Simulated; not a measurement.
# Offsets and T(E) for GaN/AlN, part 3 of 5

Is the second crystal in GaN/AlN a barrier for electrons, for holes, or both? The lead is GaN zinc blende(111) and the layer set into it AlN zinc blende(111), on a common net of side 3.217 Å (+0.0 % and +3.4 % against typed lattice constants near PBE's). Layer spacings come from each crystal relaxed along the normal on that net, and the joins take bond lengths estimated from both crystals. The first steps treat the bulk crystals alone. A measured valence offset exists (0.60 eV, GaN higher) and is compared at the end.

PBE DFT, plane waves, PAW files (the session's first sound run).

So far, slowest decay in the lead, at its filling level (Å⁻¹): step 6 (transmission through the layer, stack GaN 14 / AlN 2 …) 0.115.

## 7. T(E) of the stack, stack GaN 14 / AlN 4, barrier thickness 5.05 Å

Level of this step: PBE DFT, plane waves, PAW files; ballistic transmission by layer matching, the first crystal as both leads.

System of this step: GaN (14) / AlN (4). The cell holds 18 atoms: 9 N, 7 Ga and 2 Al. Cell: a = 3.217 Å, b = 3.217 Å, c = 23.410 Å, α = 90.0°, β = 90.0°, γ = 120.0°. Regions: 0: GaN, 14 atoms (7 N and 7 Ga); 1: AlN, 4 atoms (2 N and 2 Al). The structure's axis is c.

A thicker layer on the same net, with the same lead.

File input.yaml:

```yaml
crystal:
  lattice:
    - [3.217, 0.0, 0.0]
    - [-1.6085, 2.786003724, 0.0]
    - [0.0, 0.0, 23.4101428053]
  atoms:
    - { symbol: "N", position: [0.0, 0.0, 0.0] }
    - { symbol: Ga, position: [0.3333333333, 0.6666666667, 0.0280284531] }
    - { symbol: "N", position: [0.3333333333, 0.6666666667, 0.1121762736] }
    - { symbol: Ga, position: [0.6666666667, 0.3333333333, 0.1402047266] }
    - { symbol: "N", position: [0.6666666667, 0.3333333333, 0.2243525472] }
    - { symbol: Ga, position: [0.0, 0.0, 0.2523810002] }
    - { symbol: "N", position: [0.0, 0.0, 0.3365288207] }
    - { symbol: Ga, position: [0.3333333333, 0.6666666667, 0.3645572738] }
    - { symbol: "N", position: [0.3333333333, 0.6666666667, 0.4487050943] }
    - { symbol: Ga, position: [0.6666666667, 0.3333333333, 0.4767335474] }
    - { symbol: "N", position: [0.6666666667, 0.3333333333, 0.5608813679] }
    - { symbol: Ga, position: [0.0, 0.0, 0.5889098209] }
    - { symbol: "N", position: [0.0, 0.0, 0.6730576415] }
    - { symbol: Ga, position: [0.3333333333, 0.6666666667, 0.7010860945] }
    - { symbol: "N", position: [0.3333333333, 0.6666666667, 0.784200292] }
    - { symbol: Al, position: [0.6666666667, 0.3333333333, 0.8099299253] }
    - { symbol: "N", position: [0.6666666667, 0.3333333333, 0.8915833345] }
    - { symbol: Al, position: [0.0, 0.0, 0.9173129678] }
kpoints:
  mp_grid: { grid: [12, 12, 1] }
scf:
  occupations: { method: fixed }
  max_iter: 120
hamiltonian:
  xc: pbe
output:
  eigenvalues: true
  transmission:
    leads: [[6, 8]]
    kpoints: [[0.0, 0.0]]
    e_range: [-1.5, 3.5]
    de: 0.06
  write_potential: true
  write_density: true
  volumetric_format: npy
  elf: true
```

Command:

```console
dft run input.yaml --threads 4 --pin off --max-ram 10240MiB --backend cpu --events-out ev --progress --plain --runs-dir out
```

Numbers of over 12 decimals in the logs are rounded to 6 here.

The log of the run:

```text
[...]
Crystal: 18 atoms, lattice volume = 209.815 Å³
Basis set: ecut = 420 eV, 4171 PW (Γ)
Bands: 89, of which v1, the nominal top of the filled ones, is band 71 counted from 1 (70 counted from 0)
Symmetry: 6 space group operations
[...]
k-points: 19 of 144 (time reversal used)
[...]
SCF iter   1: F=—  HF=-31023.636822 eV  |F-HF|=—  |Δ(HF+E_count)|=         —  Δρ=9.73e-4  dr2=1.17e-2  ethr=1.77e-3  ⟨swp⟩=4.7  Hψ=5359  notcnv=0  defer=289
[...]
SCF iter   7: F=-31023.635667 eV  HF=-31023.635667 eV  |F-HF|=3.87e-8  |Δ(HF+E_count)|=   4.26e-7  Δρ=6.46e-6  dr2=8.29e-8  ethr=7.04e-11  ⟨swp⟩=13.7  Hψ=8078  notcnv=0
SCF 1 converged in 7 iterations: F = -31023.635667 eV  dr2 = 8.29e-8
[...]
transmission: 4 of 30 steps passed
transmission: 8 of 30 steps passed
[...]
transmission: 30 of 30 steps passed
SCF converged after 7 iterations
Free energy (F): -31023.635667 eV
[...]
Internal energy: -31023.635667 eV  (E = F + TS)
E sigma→0 (E₀):  -31023.635667 eV
Fermi energy:    8.748667 eV
[...]
--- Band table (eV; the first three rows and the last of 19) ---
  k-point 0: bands = [... 67 lower, 8.6280, 8.6558, 8.7487, 8.7487, 10.4831, 11.3605, 11.5864, 12.5330, ... 14 higher]
  k-point 1: bands = [... 67 lower, 8.3876, 8.5639, 8.6123, 8.6876, 11.0746, 11.7264, 11.9519, 12.8479, ... 14 higher]
  k-point 2: bands = [... 67 lower, 8.1884, 8.3666, 8.4388, 8.5156, 12.0021, 12.3896, 12.6723, 13.3599, ... 14 higher]
  k-point 18: bands = [... 67 lower, 6.6601, 7.0077, 7.0115, 7.0265, 13.9558, 14.1548, 14.3513, 14.6734, ... 14 higher]
--- Transmission ---
  basis      : 85 plane waves across, 30 finite elements along
  points     : 1, as listed
[...]
channels       : 0.000000e0 a spin
[...]
slowest decay  : 0.1149 /Å at (0.0000, 0.0000)
  junction   : crystal 0 to crystal 0, 9.19 to 29.98 Å
    transmission   : 0.000000e0 a spin
[...]
```

It took 8.4 s on 4 threads of Intel Xeon Platinum 8488C (Sapphire Rapids), shared host; peak memory 0.88 GiB; 32 s of CPU time.

This step gave:

| Quantity | Value |
| --- | --- |
| free energy | -31023.6357 eV |
| Fermi energy | 8.749 eV |
| gap on the k-mesh | 1.734 eV |
| potential step in the lower lead | 17.4 meV |

One spin. The transmission, mean over the listed wavevectors by energy, zero at the highest filled level on the SCF mesh:

```csv
energy (eV),"transmission, mean over the listed wavevectors"
-1.50,0.717
-1.32,0.695
-1.14,0.674
-0.96,0.654
-0.84,0.653
-0.66,0.643
-0.48,0.605
-0.30,0.549
-0.12,0.432
0.00,0.194
0.06,0
0.24,0
0.36,0
0.54,0
0.72,0
0.90,0
1.08,0
1.26,0
1.44,0
1.62,0.122
1.74,0.313
1.92,0.455
2.10,0.542
2.28,0.607
2.46,0.661
2.64,0.707
2.82,0.746
2.94,0.768
3.12,0.795
3.30,0.814
3.48,0.824
```

ELF in the ca plane at fractional y = 0.000, with atoms of N and Ga and Al within 0.2 Å of it. It is the smooth field of the valence electrons, not physical close to the nuclei.

Ten even steps from '0' (0.02) to '9' (0.87), each cell a mean:
```
85785100000000121001497587300000000110003997
88873101222100222112378985201233211245312588
45432124553211355421134532113688522468751134
11222136763212467631001122125899722578751001
22221135653212466531012222124799622468851012
67752112442111243221257763112466411367731357
88885100111100121012488897200112100232102798
82486100000000121101495278300000000110003995
```
Columns run along c (16.0 Å, from fractional 0.32 to 1.00 of the cell), rows up along a (3.2 Å). Atoms in or near the plane, at fractional coordinates: N at (0.34, 0.00), Ga at (0.59, 0.00), N at (0.67, 0.00), Al at (0.92, 0.00).

Electrostatic potential energy in the ca plane at fractional y = 0.000, with atoms of N and Ga and Al within 0.2 Å of it. With pseudopotentials it is smooth inside the atoms' cores, unlike the true potential.

Ten even steps from '0' (-33 eV) to '9' (13 eV), each cell a mean:
```
30069999999999964444761028999999999875775760
86789999999999986556897689999999999986556897
99888999988899998889999888899988889998888999
98777899887789999999999877899987789999999999
99877899987789999999999877899987789999999999
98889999998899997668999888999998899998778999
62389999999999975445884259999999999975666884
10059999999999864444750018999999999865876750
```
Columns run along c (16.0 Å, from fractional 0.32 to 1.00 of the cell; values clipped at the 3rd and 97th percentile), rows up along a (3.2 Å). Atoms in or near the plane, at fractional coordinates: N at (0.34, 0.00), Ga at (0.59, 0.00), N at (0.67, 0.00), Al at (0.92, 0.00).

Valence density in the ca plane at fractional y = 0.000, with atoms of N and Ga and Al within 0.2 Å of it. It is the smooth field of the valence electrons, not physical close to the nuclei.

Ten steps, logarithmic in the rise over the least value, from '0' (0 e/Å³) to '9' (30 e/Å³), each cell a mean:
```
45431000000000015884234542000000000000000234
23321000000000012331112321000000000001000123
11111001111100011110001111000111100011100001
00111001222100111100000111101122100111100000
01111001122100111100000111001121100011100000
12211000111000011211011221000011000011100011
34421000000000013552124431000000000000000124
45531000000000026994235542000000000000000235
```
Columns run along c (16.0 Å, from fractional 0.32 to 1.00 of the cell), rows up along a (3.2 Å). Atoms in or near the plane, at fractional coordinates: N at (0.34, 0.00), Ga at (0.59, 0.00), N at (0.67, 0.00), Al at (0.92, 0.00).

At the listed wavevectors the lead's channels close after -0.00 eV and open again at +1.62 eV (grid energies). At +1.82 eV, 0.2 eV over the upper of these grid energies, the mean transmission is 0.39, and at -0.20 eV it is 0.50. In the worse lead the potential repeats within 17 meV, which the program lets pass.

## 8. T(E) of the stack, stack GaN 14 / AlN 6, barrier thickness 7.57 Å

System of this step: GaN (14) / AlN (6). The cell holds 20 atoms: 10 N, 7 Ga and 3 Al. Its edges and angles: a = 3.217 Å, b = 3.217 Å, c = 25.990 Å, α = 93.5°, β = 86.5°, γ = 120.0°. Regions: 0: GaN, 14 atoms (7 N and 7 Ga); 1: AlN, 6 atoms (3 N and 3 Al). The structure's axis is c.

A thicker layer on the same net, with the same lead.

File input.yaml:

```yaml
crystal:
  lattice:
    - [3.217, 0.0, 0.0]
    - [-1.6085, 2.786003724, 0.0]
    - [1.6085, -0.928667908, 25.9239951646]
  atoms:
    - { symbol: "N", position: [0.0, 0.0, 0.0] }
    - { symbol: Ga, position: [0.3248964896, 0.6751035104, 0.0253105312] }
    - { symbol: "N", position: [0.2995671569, 0.7004328431, 0.1012985293] }
    - { symbol: Ga, position: [0.6244636465, 0.3755363535, 0.1266090605] }
    - { symbol: "N", position: [0.5991343138, 0.4008656862, 0.2025970586] }
    - { symbol: Ga, position: [-0.0759691966, 0.0759691966, 0.2279075898] }
    - { symbol: "N", position: [-0.1012985293, 0.1012985293, 0.3038955879] }
    - { symbol: Ga, position: [0.2235979603, 0.7764020397, 0.3292061191] }
    - { symbol: "N", position: [0.1982686276, 0.8017313724, 0.4051941172] }
    - { symbol: Ga, position: [0.5231651172, 0.4768348828, 0.4305046484] }
    - { symbol: "N", position: [0.4978357845, 0.5021642155, 0.5064926465] }
    - { symbol: Ga, position: [-0.1772677259, 0.1772677259, 0.5318031777] }
    - { symbol: "N", position: [-0.2025970586, 0.2025970586, 0.6077911758] }
    - { symbol: Ga, position: [0.122299431, 0.877700569, 0.633101707] }
    - { symbol: "N", position: [0.0972812291, 0.9027187709, 0.7081563126] }
    - { symbol: Al, position: [0.4228696864, 0.5771303136, 0.7313909408] }
    - { symbol: "N", position: [0.3982911964, 0.6017088036, 0.8051264109] }
    - { symbol: Al, position: [-0.2761203464, 0.2761203464, 0.8283610391] }
    - { symbol: "N", position: [-0.3006988364, 0.3006988364, 0.9020965092] }
    - { symbol: Al, position: [0.0248896209, 0.9751103791, 0.9253311374] }
kpoints:
  mp_grid: { grid: [12, 12, 1] }
scf:
  occupations: { method: fixed }
  max_iter: 120
hamiltonian:
  xc: pbe
output:
  eigenvalues: true
  transmission:
    leads: [[6, 8]]
    kpoints: [[0.0, 0.0]]
    e_range: [-1.5, 3.5]
    de: 0.06
  write_potential: true
  write_density: true
  volumetric_format: npy
```

The log of the run:

```text
[...]
Crystal: 20 atoms, lattice volume = 232.346 Å³
Basis set: ecut = 420 eV, 4605 PW (Γ)
Bands: 95, of which v1, the nominal top of the filled ones, is band 75 counted from 1 (74 counted from 0)
Symmetry: 2 space group operations
k-points: 43 of 144 (time reversal used)
[...]
k-point 42: bands = [... 71 lower, 7.2799, 7.4503, 7.6176, 7.6361, 11.3717, 12.2159, 12.2467, 13.1813, ... 16 higher]
--- Transmission ---
  basis      : 85 plane waves across, 35 finite elements along
  points     : 1, as listed
[...]
channels       : 0.000000e0 a spin
[...]
slowest decay  : 0.1144 /Å at (0.0000, 0.0000)
  junction   : crystal 0 to crystal 0, 9.19 to 32.49 Å
    transmission   : 0.000000e0 a spin
[...]
[key lines of the parts left out:]
SCF converged after 8 iterations
Free energy (F): -31947.781295 eV
Fermi energy:    8.594061 eV
```

Wall time 21 s (4 threads); peak memory 1.2 GiB.

At the listed wavevectors the lead's channels close after -0.00 eV and open again at +1.62 eV (grid energies). At +1.82 eV, 0.2 eV over the upper of these grid energies, the mean transmission is 0.16, and at -0.20 eV it is 0.25. In the worse lead the potential repeats within 24 meV, which the program lets pass.

## 9. Transmission through the layer, stack GaN 14 / AlN 8, barrier thickness 10.08 Å

System of this step: GaN (14) / AlN (8). The cell holds 22 atoms: 11 N, 7 Ga and 4 Al. Its edges and angles: a = 3.217 Å, b = 3.217 Å, c = 28.498 Å, α = 86.8°, β = 93.2°, γ = 120.0°. Regions: 0: GaN, 14 atoms (7 N and 7 Ga); 1: AlN, 8 atoms (4 N and 4 Al). The structure's axis is c.

A thicker layer on the same net, with the same lead.

File input.yaml:

```yaml
crystal:
  lattice:
    - [3.217, 0.0, 0.0]
    - [-1.6085, 2.786003724, 0.0]
    - [-1.6085, 0.928667908, 28.4378475239]
  atoms:
    - { symbol: "N", position: [0.0, 0.0, 0.0] }
    - { symbol: Ga, position: [0.3410243759, 0.6589756241, 0.0230731277] }
    - { symbol: "N", position: [0.3641146431, 0.6358853569, 0.0923439294] }
    - { symbol: Ga, position: [0.705139019, 0.294860981, 0.1154170571] }
    - { symbol: "N", position: [0.7282292863, 0.2717707137, 0.1846878588] }
    - { symbol: Ga, position: [0.0692536622, -0.0692536622, 0.2077609865] }
    - { symbol: "N", position: [0.0923439294, -0.0923439294, 0.2770317882] }
    - { symbol: Ga, position: [0.4333683053, 0.5666316947, 0.3001049159] }
    - { symbol: "N", position: [0.4564585725, 0.5435414275, 0.3693757176] }
    - { symbol: Ga, position: [0.7974829484, 0.2025170516, 0.3924488453] }
    - { symbol: "N", position: [0.8205732157, 0.1794267843, 0.461719647] }
    - { symbol: Ga, position: [0.1615975916, -0.1615975916, 0.4847927747] }
    - { symbol: "N", position: [0.1846878588, -0.1846878588, 0.5540635763] }
    - { symbol: Ga, position: [0.5257122347, 0.4742877653, 0.5771367041] }
    - { symbol: "N", position: [0.5485188745, 0.4514811255, 0.6455566234] }
    - { symbol: Al, position: [0.8889124513, 0.1110875487, 0.666737354] }
    - { symbol: "N", position: [0.911318249, 0.088681751, 0.733954747] }
    - { symbol: Al, position: [0.2517118259, -0.2517118259, 0.7551354776] }
    - { symbol: "N", position: [0.2741176235, -0.2741176235, 0.8223528705] }
    - { symbol: Al, position: [0.6145112004, 0.3854887996, 0.8435336012] }
    - { symbol: "N", position: [0.636916998, 0.363083002, 0.9107509941] }
    - { symbol: Al, position: [0.9773105749, 0.0226894251, 0.9319317247] }
kpoints:
  mp_grid: { grid: [12, 12, 1] }
scf:
  occupations: { method: fixed }
  max_iter: 120
hamiltonian:
  xc: pbe
output:
  eigenvalues: true
  transmission:
    leads: [[6, 8]]
    kpoints: [[0.0, 0.0]]
    e_range: [-1.5, 3.5]
    de: 0.06
  write_potential: true
  write_density: true
  volumetric_format: npy
```

The log of the run:

```text
[...]
Crystal: 22 atoms, lattice volume = 254.876 Å³
Basis set: ecut = 420 eV, 5075 PW (Γ)
Bands: 101, of which v1, the nominal top of the filled ones, is band 79 counted from 1 (78 counted from 0)
Symmetry: 2 space group operations
k-points: 43 of 144 (time reversal used)
[...]
k-point 42: bands = [... 75 lower, 7.2245, 7.3378, 7.4331, 7.5038, 11.1191, 11.8714, 12.0384, 12.8213, ... 18 higher]
--- Transmission ---
  basis      : 85 plane waves across, 38 finite elements along
  points     : 1, as listed
[...]
channels       : 0.000000e0 a spin
[...]
slowest decay  : 0.1143 /Å at (0.0000, 0.0000)
  junction   : crystal 0 to crystal 0, 9.19 to 35.00 Å
    transmission   : 0.000000e0 a spin
[...]
[key lines of the parts left out:]
SCF converged after 8 iterations
Free energy (F): -32871.926815 eV
Fermi energy:    8.467595 eV
```

Wall time 26 s (4 threads); peak memory 1.3 GiB; 1.7 min of CPU time.

One spin. Transmission, mean over the listed wavevectors against energy, zero at the highest filled level on the SCF mesh:

energy (eV), transmission, mean over the listed wavevectors and a bar:
```
   -1.380      0.774 ########################
   -1.200      0.618 ###################
   -1.020      0.478 ###############
   -0.780      0.333 ##########
   -0.600      0.252 ########
   -0.420      0.186 ######
   -0.180      0.106 ###
    0.000      0.022 #
    0.180      0.000 
    0.420      0.000 
    0.600      0.000 
    0.780      0.000 
    1.020      0.000 
    1.200      0.000 
    1.380      0.000 
    1.620      0.016 
    1.800      0.060 ##
    1.980      0.102 ###
    2.220      0.175 #####
    2.400      0.256 ########
    2.580      0.367 ###########
    2.820      0.564 #################
    3.000      0.728 ######################
    3.180      0.873 ###########################
    3.420      0.986 ##############################
```

At the listed wavevectors the lead's channels close after -0.00 eV and open again at +1.62 eV (grid energies). At +1.82 eV, 0.2 eV over the upper of these grid energies, the mean transmission is 0.064, and at -0.20 eV it is 0.11. In the worse lead the potential repeats within 29 meV, which the program flags as too much for a lead, so a field runs through the lead, as a polar stacking gives, or the lead is short.

## 10. Transmission through the layer, stack GaN 14 / AlN 10, barrier thickness 12.59 Å

System of this step: GaN (14) / AlN (10). The cell holds 24 atoms: 12 N, 7 Ga and 5 Al. Cell: a = 3.217 Å, b = 3.217 Å, c = 30.952 Å, α = 90.0°, β = 90.0°, γ = 120.0°. Regions: 0: GaN, 14 atoms (7 N and 7 Ga); 1: AlN, 10 atoms (5 N and 5 Al). The structure's axis is c.

A thicker layer on the same net, with the same lead.

File input.yaml:

```yaml
crystal:
  lattice:
    - [3.217, 0.0, 0.0]
    - [-1.6085, 2.786003724, 0.0]
    - [0.0, 0.0, 30.9516998833]
  atoms:
    - { symbol: "N", position: [0.0, 0.0, 0.0] }
    - { symbol: Ga, position: [0.3333333333, 0.6666666667, 0.0211991616] }
    - { symbol: "N", position: [0.3333333333, 0.6666666667, 0.0848438888] }
    - { symbol: Ga, position: [0.6666666667, 0.3333333333, 0.1060430505] }
    - { symbol: "N", position: [0.6666666667, 0.3333333333, 0.1696877776] }
    - { symbol: Ga, position: [0.0, 0.0, 0.1908869393] }
    - { symbol: "N", position: [0.0, 0.0, 0.2545316665] }
    - { symbol: Ga, position: [0.3333333333, 0.6666666667, 0.2757308281] }
    - { symbol: "N", position: [0.3333333333, 0.6666666667, 0.3393755553] }
    - { symbol: Ga, position: [0.6666666667, 0.3333333333, 0.3605747169] }
    - { symbol: "N", position: [0.6666666667, 0.3333333333, 0.4242194441] }
    - { symbol: Ga, position: [0.0, 0.0, 0.4454186057] }
    - { symbol: "N", position: [0.0, 0.0, 0.5090633329] }
    - { symbol: Ga, position: [0.3333333333, 0.6666666667, 0.5302624946] }
    - { symbol: "N", position: [0.3333333333, 0.6666666667, 0.5931254469] }
    - { symbol: Al, position: [0.6666666667, 0.3333333333, 0.6125859092] }
    - { symbol: "N", position: [0.6666666667, 0.3333333333, 0.6743440025] }
    - { symbol: Al, position: [0.0, 0.0, 0.6938044648] }
    - { symbol: "N", position: [0.0, 0.0, 0.7555625582] }
    - { symbol: Al, position: [0.3333333333, 0.6666666667, 0.7750230204] }
    - { symbol: "N", position: [0.3333333333, 0.6666666667, 0.8367811138] }
    - { symbol: Al, position: [0.6666666667, 0.3333333333, 0.8562415761] }
    - { symbol: "N", position: [0.6666666667, 0.3333333333, 0.9179996695] }
    - { symbol: Al, position: [0.0, 0.0, 0.9374601317] }
kpoints:
  mp_grid: { grid: [12, 12, 1] }
scf:
  occupations: { method: fixed }
  max_iter: 120
hamiltonian:
  xc: pbe
output:
  eigenvalues: true
  dos: { projected: true, e_range: [-5, 7], de: 0.05 }
  transmission:
    leads: [[6, 8]]
    kpoints: [[0.0, 0.0]]
    e_range: [-1.5, 3.5]
    de: 0.06
  write_potential: true
  write_density: true
  volumetric_format: npy
checkpoint:
  write: b10.run
  compress: false
  write_wavefunctions: false
```

The log of the run:

```text
[...]
Crystal: 24 atoms, lattice volume = 277.407 Å³
Basis set: ecut = 420 eV, 5527 PW (Γ)
Bands: 107, of which v1, the nominal top of the filled ones, is band 83 counted from 1 (82 counted from 0)
Symmetry: 6 space group operations
[...]
k-points: 19 of 144 (time reversal used)
[...]
k-point 18: bands = [... 79 lower, 6.3685, 6.5995, 6.6075, 6.6178, 13.4524, 13.4688, 13.5549, 13.6757, ... 20 higher]
--- Transmission ---
  basis      : 85 plane waves across, 43 finite elements along
  points     : 1, as listed
[...]
channels       : 0.000000e0 a spin
[...]
slowest decay  : 0.1143 /Å at (0.0000, 0.0000)
  junction   : crystal 0 to crystal 0, 9.19 to 37.52 Å
    transmission   : 0.000000e0 a spin
[...]
[key lines of the parts left out:]
SCF converged after 8 iterations
Free energy (F): -33796.072513 eV
Fermi energy:    8.361738 eV
```

Wall time 15 s (4 threads); peak memory 1.2 GiB; 59 s of CPU time.

One spin. Table of transmission, mean over the listed wavevectors by energy, zero at the highest filled level on the SCF mesh:

energy (eV), transmission, mean over the listed wavevectors and a bar:
```
   -1.380      0.953 #############################
   -1.200      0.742 ######################
   -1.020      0.487 ###############
   -0.780      0.255 ########
   -0.600      0.157 #####
   -0.420      0.097 ###
   -0.180      0.045 #
    0.000      0.008 
    0.180      0.000 
    0.420      0.000 
    0.600      0.000 
    0.780      0.000 
    1.020      0.000 
    1.200      0.000 
    1.380      0.000 
    1.620      0.006 
    1.800      0.023 #
    1.980      0.043 #
    2.220      0.089 ###
    2.400      0.157 #####
    2.580      0.283 #########
    2.820      0.590 ##################
    3.000      0.858 ##########################
    3.180      0.993 ##############################
    3.240      0.999 ##############################
    3.420      0.946 ############################
```

At the listed wavevectors the lead's channels close after -0.00 eV and open again at +1.62 eV (grid energies). At +1.82 eV, 0.2 eV over the upper of these grid energies, the mean transmission is 0.025, and at -0.20 eV it is 0.049. In the worse lead the potential repeats within 33 meV, which the program flags as too much for a lead, so a field runs through the lead, as a polar stacking gives, or the lead is short.

(Continued in part 4 of 5.)

[Logs are printed without paths, hosts, clocks, repeated set-up lines and the standing remarks that a program may print on its own settings, such as how far it seeks lower states.]

[Hosts, paths, dates, database ids (printed as entryN), source tags and the programs' standing remarks are cut or masked in the printed files.]
